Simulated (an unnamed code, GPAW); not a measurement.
**Cutoff, mesh and smearing for a 8-layer slab of Nb(100)**

How do cutoff, mesh, smearing and the dipole layer change the work function of a 8-layer slab of Nb(100)?

Program: GPAW 26.7.0 and the unnamed code. Level of theory: unnamed-code plane waves; slab in vacuum with a dipole correction, relaxation, in the first sound run; inputs show where later runs differ. Results are calculated unless marked as measured.

**1. Set-up**

The cell holds 8 atoms: 8 Nb. Its edges and angles: a = 3.300 Å, b = 3.300 Å, c = 25.550 Å, α = 90.0°, β = 90.0°, γ = 90.0°. Vacuum lies along c.

**2. Relaxation**

The atoms are relaxed first, since the surface dipole, and with it the work function, follows the positions of the outer layers. The lowest 4 atoms are held at bulk positions and keep their forces.

Input file input.yaml:

```yaml
crystal:
  lattice:
    - [3.3, 0.0, 0.0]
    - [0.0, 3.3, 0.0]
    - [0.0, 0.0, 25.55]
  atoms:
    - { symbol: Nb, position: [0.5, 0.5, 0.2739726027] }
    - { symbol: Nb, position: [0.0, 0.0, 0.3385518591] }
    - { symbol: Nb, position: [0.5, 0.5, 0.4031311155] }
    - { symbol: Nb, position: [0.0, 0.0, 0.4677103718] }
    - { symbol: Nb, position: [0.5, 0.5, 0.5322896282] }
    - { symbol: Nb, position: [0.0, 0.0, 0.5968688845] }
    - { symbol: Nb, position: [0.5, 0.5, 0.6614481409] }
    - { symbol: Nb, position: [0.0, 0.0, 0.7260273973] }
kpoints:
  mp_grid: { grid: [10, 10, 1] }
hamiltonian:
  xc: pbe
scf:
  occupations: { method: fermi_dirac, width: 0.1 }
efield:
  axis: 3
  dipole_correction: true
  ramp_width: 0.05
relax:
  f_tol: 0.02
  max_steps: 60
  constraints: [{ sites: [0, 1, 2, 3] }]
output:
  write_potential: true
  write_density: true
  volumetric_format: npy
```

Launch:

```console
dft run input.yaml --threads 4 --pin off --max-ram 8192MiB --backend cpu --events-out ev --progress --plain --runs-dir out
```

Numbers of over 12 decimals in the logs are rounded to 6 here.

Output:

```text
Engine: dft, x86_64-unknown-linux-gnu
Pseudopotentials: kind: paw
Pseudopotential: Nb, paw, valence charge 13, recommended cutoff 420 eV (normal), Nb.paw
Functional definition: PBE
  parameter kappa = 0.804
  parameter beta = 0.066725
  exchange = pbe_x(kappa = kappa, mu = beta*pi^2/3)
  correlation = pbe_c(beta = beta)
Crystal: 8 atoms, lattice volume = 278.239 Å³
Basis set: ecut = 420 eV, 5509 PW (Γ), exchange–correlation on 48×48×360 points (8 copies of the dense FFT grid, shifted against one another)
Bands: 63, of which v1, the nominal top of the filled ones, is band 52 counted from 1 (51 counted from 0)
Symmetry: 8 space group operations
k-points: 21 of 100
Non-local potential: Nb, projectors of the file, l = 0: 3, l = 1: 2, l = 2: 2, l = 3: 1
PAW form: soft (Blöchl's): semilocal exchange-correlation on the pseudo side does not see the compensation charge
PAW one-centre angular grid: Nb, 590 points (default); XC on 64 Gauss nodes
Initial density: superposition of atomic densities (neutral atoms: chi_scale 0, normalization atom), corrected by the library's trained network
Initial wavefunctions: pseudopotential atomic-orbital guess
Functional: x = pbe(κ = 0.804, μ = 0.219515), c = pbe(β = 0.066725)
SCF iter   1: F=—  HF=-36415.457386 eV  |F-HF|=—  |Δ(HF+E_count)|=         —  Δρ=1.75e-2  dr2=2.65e1  ethr=1.77e-3  p=0.000 e·Å  D=6.22e-15 V/Å  ΔV_dip=-0.00 eV  dr2_dipole=3.97e-8  V_vac-E_F(+/−)=4.26/4.26 eV  ⟨swp⟩=8.4  Hψ=6000  notcnv=0
efield: sawtooth ramp at fractional position 0.9750 (placed from the atoms, in the widest stretch of the axis that holds none; the zero of the levels goes with the place), width 0.0500; the density the first Hamiltonian is built on has a dipole p = 0.000 e·Å; the dipole correction subtracts the counter field D = 6.22e-15 V/Å, which shifts the + side's vacuum level by -0.00 eV against the − side's; the planar-averaged density in the ramp window peaks in size at 6.5e-5 e/Å³
preconditioner: auto → LDOS  [metal: Δε(μ)=0.030 eV  Ē_g=3.253 eV  σ=0.100 eV  W_gap=0.08  n_scr=62 (ndim 8)  ℏωp=14.1 eV  f_vac=0.408  D(μ)=7.71/eV (n_scr^D=54)  β→1.0]
SCF iter   2: F=—  HF=-36415.156459 eV  |F-HF|=—  |Δ(HF+E_count)|=   3.01e-1  Δρ=1.28e-2  dr2=8.72e0  ethr=1.77e-3  p=-0.000 e·Å  D=-1.62e-5 V/Å  ΔV_dip=0.00 eV  dr2_dipole=2.09e-8  V_vac-E_F(+/−)=3.44/3.44 eV  ⟨swp⟩=3.4  Hψ=2146  notcnv=0  defer=1
SCF iter   3: F=—  HF=-36415.015866 eV  |F-HF|=—  |Δ(HF+E_count)|=   1.41e-1  Δρ=2.02e-3  dr2=3.06e-1  ethr=1.77e-3  p=0.000 e·Å  D=8.20e-6 V/Å  ΔV_dip=-0.00 eV  dr2_dipole=5.10e-10  V_vac-E_F(+/−)=3.76/3.76 eV  ⟨swp⟩=2.3  Hψ=1661  notcnv=0  defer=1
SCF iter   4: F=—  HF=-36415.015822 eV  |F-HF|=—  |Δ(HF+E_count)|=   4.47e-5  Δρ=4.16e-4  dr2=9.07e-4  ethr=2.94e-4  p=0.000 e·Å  D=5.94e-7 V/Å  ΔV_dip=-0.00 eV  dr2_dipole=2.41e-9  V_vac-E_F(+/−)=3.70/3.70 eV  ⟨swp⟩=1.0  Hψ=1403  notcnv=0  defer=1
SCF iter   5: F=—  HF=-36415.015960 eV  |F-HF|=—  |Δ(HF+E_count)|=   1.38e-4  Δρ=1.75e-4  dr2=8.64e-4  ethr=8.72e-7  p=-0.000 e·Å  D=-2.89e-7 V/Å  ΔV_dip=0.00 eV  dr2_dipole=7.43e-9  V_vac-E_F(+/−)=3.71/3.71 eV  ⟨swp⟩=3.5  Hψ=2608  notcnv=0
SCF iter   6: F=—  HF=-36415.015973 eV  |F-HF|=—  |Δ(HF+E_count)|=   1.31e-5  Δρ=5.74e-5  dr2=3.08e-5  ethr=8.31e-7  p=-0.000 e·Å  D=-7.16e-8 V/Å  ΔV_dip=0.00 eV  dr2_dipole=1.61e-12  V_vac-E_F(+/−)=3.72/3.72 eV  ⟨swp⟩=1.1  Hψ=1350  notcnv=0
SCF iter   7: F=-36415.015972 eV  HF=-36415.015974 eV  |F-HF|=2.45e-6  |Δ(HF+E_count)|=   1.10e-6  Δρ=2.01e-5  dr2=4.25e-6  ethr=9.62e-9  p=-0.000 e·Å  D=-1.07e-7 V/Å  ΔV_dip=0.00 eV  dr2_dipole=6.78e-11  V_vac-E_F(+/−)=3.73/3.73 eV  ⟨swp⟩=12.6  Hψ=11943  notcnv=0
WARN: efield: at this solve's end the planar-averaged density reaches 1.03e-5 e/Å³ inside the ramp window [0.9359, 0.0641] (bound 1e-5 e/Å³); the window's nearer edge stands 5.36 Å from this solve's nearest atom along the axis. Its work functions, free energy, forces, stress, dipole, levels and responses can be off, and this figure does not tell by how much. A short vacuum, a low `basis.ecutwfc` or `basis.ecutrho_ratio` and negative occupations (`scf.occupations.method`) can put density there. See the manual's quickstart, § The vacuum guard
SCF 1 converged in 7 iterations: F = -36415.015972 eV  dr2 = 4.25e-6
  greatest PAW one-centre occupation: 0.998 electrons in one spin orbital (limit 2), on the Nb atom at site 6 (counted from 0), in its partial waves of l = 0
relax step   1: F+E_penalty+E_count = -36415.01597176 eV  Δ(F+E_penalty+E_count) = +0.000e0 eV  max|allowed force component| = 1.049e0 eV/Å  Δτ_max = 0.0000 Å  (7 SCF iters, dr2 threshold 1.00e-5 eV, accepted)
Initial density: handed on by an earlier stage of this run
Initial wavefunctions: those handed on with the density
SCF iter   1: F=—  HF=-36415.374683 eV  |F-HF|=—  |Δ(HF+E_count)|=         —  Δρ=2.24e-2  dr2=1.62e1  ethr=3.10e-3  p=-0.000 e·Å  D=-1.81e-7 V/Å  ΔV_dip=0.00 eV  dr2_dipole=2.92e0  V_vac-E_F(+/−)=3.72/3.72 eV  ⟨swp⟩=6.2  Hψ=3588  notcnv=0
efield: sawtooth ramp at fractional position 0.9750 (handed on by an earlier solve), width 0.0500; the density the first Hamiltonian is built on has a dipole p = -0.000 e·Å; the dipole correction subtracts the counter field D = -1.81e-7 V/Å, which shifts the + side's vacuum level by +0.00 eV against the − side's; the planar-averaged density in the ramp window peaks in size at 1.1e-5 e/Å³
preconditioner: auto → LDOS  [metal: Δε(μ)=0.026 eV  Ē_g=3.212 eV  σ=0.100 eV  W_gap=0.07  n_scr=62 (ndim 8)  ℏωp=14.1 eV  f_vac=0.411  D(μ)=11.59/eV (n_scr^D=110)  β→1.0]
SCF iter   2: F=—  HF=-36414.926696 eV  |F-HF|=—  |Δ(HF+E_count)|=   4.48e-1  Δρ=6.23e-3  dr2=7.27e-1  ethr=3.10e-3  p=-0.000 e·Å  D=-1.44e-4 V/Å  ΔV_dip=0.00 eV  dr2_dipole=2.78e-1  V_vac-E_F(+/−)=3.75/3.74 eV  ⟨swp⟩=2.8  Hψ=2013  notcnv=0
SCF iter   3: F=—  HF=-36414.913532 eV  |F-HF|=—  |Δ(HF+E_count)|=   1.32e-2  Δρ=3.95e-3  dr2=1.37e-1  ethr=6.99e-4  p=0.001 e·Å  D=5.54e-4 V/Å  ΔV_dip=-0.01 eV  dr2_dipole=1.47e-5  V_vac-E_F(+/−)=3.72/3.73 eV  ⟨swp⟩=2.4  Hψ=1902  notcnv=0
SCF iter   4: F=—  HF=-36414.899521 eV  |F-HF|=—  |Δ(HF+E_count)|=   1.40e-2  Δρ=8.38e-4  dr2=7.34e-3  ethr=1.32e-4  p=0.004 e·Å  D=2.47e-3 V/Å  ΔV_dip=-0.06 eV  dr2_dipole=7.09e-4  V_vac-E_F(+/−)=3.67/3.73 eV  ⟨swp⟩=2.1  Hψ=2014  notcnv=0
SCF iter   5: F=—  HF=-36414.898748 eV  |F-HF|=—  |Δ(HF+E_count)|=   7.72e-4  Δρ=2.00e-4  dr2=2.97e-4  ethr=7.05e-6  p=0.006 e·Å  D=3.65e-3 V/Å  ΔV_dip=-0.09 eV  dr2_dipole=6.76e-5  V_vac-E_F(+/−)=3.64/3.73 eV  ⟨swp⟩=2.9  Hψ=2052  notcnv=0
[...]
SCF iter   6: F=—  HF=-36415.126727 eV  |F-HF|=—  |Δ(HF+E_count)|=   7.99e-6  Δρ=2.88e-5  dr2=8.38e-6  ethr=9.62e-8  p=0.007 e·Å  D=4.34e-3 V/Å  ΔV_dip=-0.11 eV  dr2_dipole=2.90e-6  V_vac-E_F(+/−)=3.62/3.74 eV  ⟨swp⟩=2.0  Hψ=1891  notcnv=0
SCF iter   7: F=—  HF=-36415.126831 eV  |F-HF|=—  |Δ(HF+E_count)|=   1.04e-4  Δρ=1.50e-5  dr2=2.08e-6  ethr=8.06e-9  p=0.006 e·Å  D=4.06e-3 V/Å  ΔV_dip=-0.10 eV  dr2_dipole=1.94e-7  V_vac-E_F(+/−)=3.63/3.74 eV  ⟨swp⟩=2.4  Hψ=2153  notcnv=0
SCF iter   8: F=—  HF=-36415.126831 eV  |F-HF|=—  |Δ(HF+E_count)|=   1.41e-7  Δρ=4.27e-6  dr2=1.40e-7  ethr=2.00e-9  p=0.006 e·Å  D=3.98e-3 V/Å  ΔV_dip=-0.10 eV  dr2_dipole=8.40e-9  V_vac-E_F(+/−)=3.63/3.74 eV  ⟨swp⟩=2.0  Hψ=1917  notcnv=0
SCF iter   9: F=-36415.126831 eV  HF=-36415.126831 eV  |F-HF|=2.42e-9  |Δ(HF+E_count)|=   7.05e-9  Δρ=1.58e-6  dr2=1.74e-8  ethr=9.62e-11  p=0.006 e·Å  D=3.94e-3 V/Å  ΔV_dip=-0.10 eV  dr2_dipole=9.07e-10  V_vac-E_F(+/−)=3.63/3.74 eV  ⟨swp⟩=10.4  Hψ=9782  notcnv=0
WARN: efield: at this solve's end the planar-averaged density reaches 1.02e-5 e/Å³ inside the ramp window [0.9359, 0.0641] (bound 1e-5 e/Å³); the window's nearer edge stands 5.36 Å from this solve's nearest atom along the axis. Its work functions, free energy, forces, stress, dipole, levels and responses can be off, and this figure does not tell by how much. A short vacuum, a low `basis.ecutwfc` or `basis.ecutrho_ratio` and negative occupations (`scf.occupations.method`) can put density there. See the manual's quickstart, § The vacuum guard
SCF 3 converged in 9 iterations: F = -36415.126831 eV  dr2 = 1.74e-8
relax step   3: F+E_penalty+E_count = -36415.12683074 eV  Δ(F+E_penalty+E_count) = -1.109e-1 eV  max|allowed force component| = 2.954e-1 eV/Å  Δτ_max = 0.0962 Å  (9 SCF iters, accepted)
[...]
relax step   4: F+E_penalty+E_count = -36415.13092529 eV  Δ(F+E_penalty+E_count) = -4.095e-3 eV  max|allowed force component| = 1.623e-1 eV/Å  Δτ_max = 0.0963 Å  (6 SCF iters, dr2 threshold 5.45e-6 eV, accepted)
[...]
relax step   5: F+E_penalty+E_count = -36415.13391480 eV  Δ(F+E_penalty+E_count) = -2.990e-3 eV  max|allowed force component| = 3.858e-3 eV/Å  Δτ_max = 0.0387 Å  (5 SCF iters, dr2 threshold 2.09e-6 eV, accepted)
iter 1 solved again at ethr=1.96e-9 eV; its pass at ethr=3.10e-3 eV (dr2=2.04e-6 eV) is discarded
SCF iter   1: F=—  HF=-36415.133941 eV  |F-HF|=—  |Δ(HF+E_count)|=         —  Δρ=1.86e-5  dr2=2.04e-6  ethr=1.96e-9  p=0.007 e·Å  D=4.60e-3 V/Å  ΔV_dip=-0.12 eV  dr2_dipole=8.95e-8  V_vac-E_F(+/−)=3.62/3.74 eV  ⟨swp⟩=1.1  Hψ=3237  notcnv=0
efield: sawtooth ramp at fractional position 0.9750 (handed on by an earlier solve), width 0.0500; the density the first Hamiltonian is built on has a dipole p = 0.007 e·Å; the dipole correction subtracts the counter field D = 4.60e-3 V/Å, which shifts the + side's vacuum level by -0.12 eV against the − side's; the planar-averaged density in the ramp window peaks in size at 9.7e-6 e/Å³
preconditioner: auto → LDOS  [metal: Δε(μ)=0.038 eV  Ē_g=3.173 eV  σ=0.100 eV  W_gap=0.10  n_scr=62 (ndim 8)  ℏωp=14.1 eV  f_vac=0.413  D(μ)=9.82/eV (n_scr^D=72)  β→1.0]
SCF iter   2: F=—  HF=-36415.133916 eV  |F-HF|=—  |Δ(HF+E_count)|=   2.49e-5  Δρ=1.03e-5  dr2=9.30e-7  ethr=1.96e-9  p=0.007 e·Å  D=4.66e-3 V/Å  ΔV_dip=-0.12 eV  dr2_dipole=4.36e-7  V_vac-E_F(+/−)=3.62/3.74 eV  ⟨swp⟩=2.1  Hψ=2131  notcnv=0
SCF iter   3: F=—  HF=-36415.133916 eV  |F-HF|=—  |Δ(HF+E_count)|=   2.11e-8  Δρ=5.87e-6  dr2=3.27e-7  ethr=8.94e-10  p=0.007 e·Å  D=4.69e-3 V/Å  ΔV_dip=-0.12 eV  dr2_dipole=2.39e-9  V_vac-E_F(+/−)=3.62/3.74 eV  ⟨swp⟩=2.1  Hψ=2146  notcnv=0
SCF iter   4: F=-36415.133916 eV  HF=-36415.133916 eV  |F-HF|=1.39e-8  |Δ(HF+E_count)|=   3.45e-8  Δρ=1.64e-6  dr2=1.84e-8  ethr=9.62e-11  p=0.007 e·Å  D=4.71e-3 V/Å  ΔV_dip=-0.12 eV  dr2_dipole=7.43e-10  V_vac-E_F(+/−)=3.61/3.74 eV  ⟨swp⟩=9.0  Hψ=10327  notcnv=0
SCF 6 converged in 4 iterations: F = -36415.133916 eV  dr2 = 1.84e-8
relax step   6: F+E_penalty+E_count = -36415.13391557 eV  Δ(F+E_penalty+E_count) = -7.613e-7 eV  max|allowed force component| = 4.071e-3 eV/Å  Δτ_max = 0.0000 Å  (4 SCF iters, accepted)
NSCF: frozen V_eff on 21 k-points
the band table was solved once a step of the walk had ended and its energy, with any forces and stress, was formed, with the checks that follow a solve (6018 applications of the Hamiltonian). They found nothing against the state; the energy, forces and stress were not computed again (output.eigenvalues in the input reference)
WARN: The output density's exchange-correlation potential varies sharply where the density is thin. Do not read a vacuum level from v_tot or v_xc, or from such a field of the output density. On a cell that repeats whose density bears no net charge and no dipole along the vacuum's axis use v_es (v_loc + v_h of the components); under efield.dipole_correction with no amplitude use v_es + v_field, which holds any externa [...]
SCF converged after 4 iterations
Free energy (F): -36415.133916 eV
Harris-Foulkes:  -36415.133916 eV  (|F-HF|=1.39e-8)
Internal energy: -36414.802071 eV  (E = F + TS)
E sigma→0 (E₀):  -36414.967993 eV
Entropy (-TS):   -0.331844 eV (-41.481 meV/atom)
Fermi energy:    7.635670 eV
Dipole field:    D = 0.004743 V/Å  (p = 0.007294 e·Å, saw-weighted, corrected)
Work function:   Φ+ = 3.6143 eV   Φ− = 3.7354 eV
Levels:          The Fermi level and band energies are counted from a zero that moves with the ramp; work functions are not
--- Per-component energies (eV) ---
  E_band       = -1611.375158
  E_kinetic    = 3153.057326
  E_local      = -96603.341143  (includes V_loc(G=0)·N_el)
  E_nonlocal   = 961.817438
  E_hartree    = 46718.795783
  E_xc         = -1400.592090
  E_vxc        = -1698.502917  (∫ρ·V_xc dr)
  E_paw        = -24587.821733  (= ΣΔE_a)
  E_vpaw       = -861.978883  (= ΣTr[D̂ρ^β])
  E_aug_tail   = 0.000055  (compensation charges beyond the density's cutoff)
  E_efield     = 0.000017  (sawtooth field / dipole correction)
  E_vefield    = 0.006887  (∫n·V_field dr)
  E_ewald      = 35343.282276
  E_smearing   = -0.331844  (= −TS)
  E_closure    = -0.000000  (closes the sum)
  Σ components = -36415.133916   (vs F -36415.133916, Δ=0.00e0)
--- Forces (eV/Å), atoms counted from 1 ---
  atom   1  Nb     0.00000000     0.00000000     1.07766594
  atom   2  Nb    -0.00000000     0.00000000    -0.99626537
  atom   3  Nb    -0.00000000     0.00000000    -0.47394644
  atom   4  Nb     0.00000000     0.00000000     0.38796387
  atom   5  Nb     0.00000000     0.00000000     0.00407055
  atom   6  Nb    -0.00000000     0.00000000    -0.00194155
  atom   7  Nb    -0.00000000     0.00000000     0.00065694
  atom   8  Nb     0.00000000     0.00000000     0.00170865
  max |Σ_I F_I| component: 8.74e-5 eV/Å
--- Band table (eV; the first three rows and the last of 21) ---
  k-point 0: bands = [... 48 lower, 7.8451, 7.8779, 7.9048, 7.9048, 8.0142, 8.0142, 8.1553, 8.2584, ... 7 higher]
  k-point 1: bands = [... 48 lower, 7.5973, 7.6298, 7.7465, 7.8310, 7.8919, 8.1152, 8.1709, 8.2832, ... 7 higher]
  k-point 2: bands = [... 48 lower, 7.2033, 7.3256, 7.3969, 7.6760, 7.8318, 7.8981, 8.0365, 8.6103, ... 7 higher]
  k-point 20: bands = [... 48 lower, 6.8792, 6.8792, 7.7104, 7.7104, 8.8261, 8.8261, 9.8511, 9.8530, ... 7 higher]
--- Relaxed structure (6 steps of the walk, 5 accepted, 0 SCFs on fresh bases) ---
  F+E_penalty+E_count = -36415.13391557 eV   max|allowed force component| = 4.071e-3 eV/Å
  atoms:
    - { symbol: Nb, position: [0.5, 0.5, 0.2739726027] }
    - { symbol: Nb, position: [0.0, 0.0, 0.3385518591] }
    - { symbol: Nb, position: [0.5, 0.5, 0.4031311155] }
    - { symbol: Nb, position: [0.0, 0.0, 0.467710] }
    - { symbol: Nb, position: [0.5, 0.5, 0.531285] }
    - { symbol: Nb, position: [0, 0.0, 0.598073] }
    - { symbol: Nb, position: [0.5, 0.5, 0.662919] }
    - { symbol: Nb, position: [0, 0.0, 0.720007] }
```

It took 28 s on 4 threads of Intel Xeon Platinum 8488C (Sapphire Rapids), shared host; peak memory 0.86 GiB; 1.8 min of CPU time.

Step by step:

| step | energy less that of the first step (eV) | largest force component (eV/Å) |
| --- | --- | --- |
| 1 | 0.0000 | 1.0486 |
| 2 | 0.1173 | 1.8785 |
| 3 | -0.1109 | 0.2954 |
| 4 | -0.1150 | 0.1623 |
| 5 | -0.1179 | 0.0039 |
| 6 | -0.1179 | 0.0041 |

Relaxation step 2 was tried and not accepted.

Forces are held to the 8 operations that the run works with; a distortion that breaks them can't arise in this run.

The atoms that moved most (Å):

| atom | dx | dy | dz | length |
| --- | --- | --- | --- | --- |
| Nb8 | 0.000 | 0.000 | -0.154 | 0.154 |
| Nb7 | 0.000 | 0.000 | 0.038 | 0.038 |
| Nb6 | 0.000 | 0.000 | 0.031 | 0.031 |
| Nb5 | 0.000 | 0.000 | -0.026 | 0.026 |

Numbers from this step:

```
free energy             : -36415.1339 eV
smearing term TS        : 0.3318 eV
symmetry operations     : 8
upper work function     : 3.614 eV
lower work function     : 3.735 eV
dipole along the normal : 0.007294 e·Å
dipole field            : 0.004743 V/Å
vacuum level above      : 11.25 eV
vacuum level below      : 11.37 eV
```

Table of electrostatic potential energy of an electron (with the applied field's), less the Fermi level, planar mean by z:

| z (Å) | electrostatic potential energy of an electron (with the applied field's), less the Fermi level, planar mean (eV) |
| --- | --- |
| 0.0 | 3.68 |
| 0.5 | 3.72 |
| 1.0 | 3.74 |
| 1.5 | 3.74 |
| 2.0 | 3.73 |
| 2.5 | 3.73 |
| 3.0 | 3.73 |
| 3.5 | 3.71 |
| 4.0 | 3.66 |
| 4.5 | 3.53 |
| 5.0 | 3.17 |
| 5.5 | 2.16 |
| 6.0 | -0.708 |
| 6.5 | -8.93 |
| 7.0 | -14.9 |
| 7.5 | -10.1 |
| 8.0 | -7.91 |
| 8.5 | -14.0 |
| 9.0 | -12.0 |
| 9.5 | -7.06 |
| 10.0 | -12.6 |
| 10.5 | -13.8 |
| 11.0 | -7.61 |
| 11.5 | -10.5 |
| 12.0 | -14.5 |
| 12.5 | -9.27 |
| 13.0 | -9.04 |
| 13.5 | -14.5 |
| 14.0 | -10.7 |
| 14.5 | -6.40 |
| 15.0 | -12.8 |
| 15.5 | -13.6 |
| 16.0 | -7.43 |
| 16.5 | -10.7 |
| 17.0 | -14.7 |
| 17.5 | -10.9 |
| 18.0 | -12.8 |
| 18.5 | -14.6 |
| 19.0 | -6.76 |
| 19.5 | 0.237 |
| 20.0 | 2.43 |
| 20.5 | 3.20 |
| 21.0 | 3.47 |
| 21.5 | 3.56 |
| 22.0 | 3.60 |
| 22.5 | 3.61 |
| 23.0 | 3.61 |
| 23.5 | 3.61 |
| 24.0 | 3.61 |
| 24.5 | 3.62 |
| 25.0 | 3.62 |

The valence density, planar mean oscillates, so the rows of the table below give means over windows of 1.56 Å about each position, cut where the curve ends. Its maxima inside the range that stand out by 2 % of the span (Å: e/Å³): 7.1: 0.933, 8.7: 0.958, 10.4: 0.955, 11.9: 0.961, 13.6: 0.955, 15.3: 0.953, 16.9: 0.975, 18.3: 0.958. Its minima: 7.8: 0.443, 9.5: 0.436, 11.1: 0.440, 12.8: 0.452, 14.5: 0.403, 16.0: 0.438, 17.7: 0.603.

The valence density, planar mean by z; means over each step:

| z (Å) | valence density, planar mean (e/Å³) |
| --- | --- |
| 2.34 | 8.1e-5 |
| 3.90 | 0.00208 |
| 5.46 | 0.0582 |
| 7.02 | 0.695 |
| 8.58 | 0.741 |
| 10.14 | 0.736 |
| 11.70 | 0.734 |
| 13.26 | 0.734 |
| 14.82 | 0.696 |
| 16.38 | 0.719 |
| 17.94 | 0.802 |
| 19.50 | 0.200 |
| 21.06 | 0.00474 |
| 22.62 | 1.8e-4 |
| 24.18 | 6.7e-6 |

The relaxation lowered the energy of the cell by 0.118 eV.

(Continued in part 2 of 3.)

[Logs are printed without paths, hosts, clocks, repeated set-up lines and the standing remarks that a program may print on its own settings, such as how far it seeks lower states.]

[Hosts, paths, dates, database ids (printed as entryN), source tags and the programs' standing remarks are cut or masked in the printed files.]
